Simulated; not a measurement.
# YN (model cell, started as CsCl type), mode at q = (0, -0.5, -0.5) of 271.3i cm⁻¹, pattern of space group no. 129: energy from the parent against largest atomic shift, fitted and tested on a withheld row

System: YN (model cell, started as CsCl type), mode at q = (0, -0.5, -0.5) of 271.3i cm⁻¹, pattern of space group no. 129, 2 Y and 2 N in the cell. Cell as run: a = 2.932, b = 4.147, c = 4.147 Å, angles 90.0, 90.0, 90.0°, 4 atoms. From the study “YN (model cell, started as CsCl type): a soft mode frozen in”.

Method: DFT LDA, scalar-relativistic, plane waves, PAW. Settings shared by all rows: cutoff 420 eV, Methfessel-Paxton occupations, smearing width 0.15 eV. Each path keeps the symmetry of its pattern, so a lower phase may lie along a pattern not tried. The starting cell was built on a prototype and not taken from a measurement, so the phase need not exist.

Computed values, one withheld:

```tsv
largest atomic shift (Å)	energy from the parent (meV/atom)
0	0.00
0.04	-1.45
0.08	-5.95
0.14	-17.40
0.22	-33.46
0.32	?
0.45	-32.88
0.6	36.98
```

Fit the rows given and predict the energy from the parent at largest atomic shift = 0.32 Å.

**Law.** Measured from the parent, where it is zero, the energy is expanded in even powers of the amplitude, as for a mode whose two signs are alike. In symbols, E = c2 u² + c4 u⁴ + c6 u⁶, with energy from the parent in meV/atom.

**Fit.** Least squares on 6 rows gives c2 = -930.715, c4 = 4984.33 and c6 = -5871.46.

```tsv
largest atomic shift (Å)	computed	fit	computed − fit
0.04	-1.45	-1.476	0.026
0.08	-5.95	-5.754	-0.196
0.14	-17.40	-16.371	-1.029
0.22	-33.46	-34.036	0.576
0.45	-32.88	-32.836	-0.044
0.6	36.98	36.973	0.007
```

The quadratic term is negative, so the parent is unstable along this mode; the fit's minimum lies at u = 0.343 Å, 50.1 meV/atom down.

**Prediction.** At largest atomic shift = 0.32 Å the law predicts -49.345 meV/atom. The computed value is -45.08 meV/atom, 4.265 above the prediction (8.6 % of it). The row lies between fitted rows, so this is an interpolation. The miss is 8.7 times the rms residual of the fit, 0.488.

So the prediction fails: the law follows the fitted rows but not this one.

Wall times in the study that this comes from, which may hold more runs than are used here (LDA, YN, cutoff 420 eV), all on 4 threads of Intel Xeon Platinum 8259CL at 2.50GHz (Skylake/Cascade Lake), shared host:

| run | atoms | k-mesh | q-mesh | runs | wall time |
| --- | --- | --- | --- | --- | --- |
| SCF | 2 | 6×6×6 | – | 1 | 0.37 s |
| cell relaxation | 2 | 8×8×8 | – | 1 | 2.3 s |
| cell relaxation | 2 | 12×12×12 | – | 2 | 1.4 to 2.2 s each |
| DFPT phonons | 2 | 12×12×12 | – | 1 | 4.3 s |
| DFPT phonons | 2 | 12×12×12 | 4×4×4 | 1 | 1.7 min |
| SCF | 4 | 12×10×10 | – | 8 | 1.9 s each |

[Logs are printed without paths, hosts, clocks, repeated set-up lines and the standing remarks that a program may print on its own settings, such as how far it seeks lower states.]

[Hosts, paths, dates, database ids (printed as entryN), source tags and the programs' standing remarks are cut or masked in the printed files.]
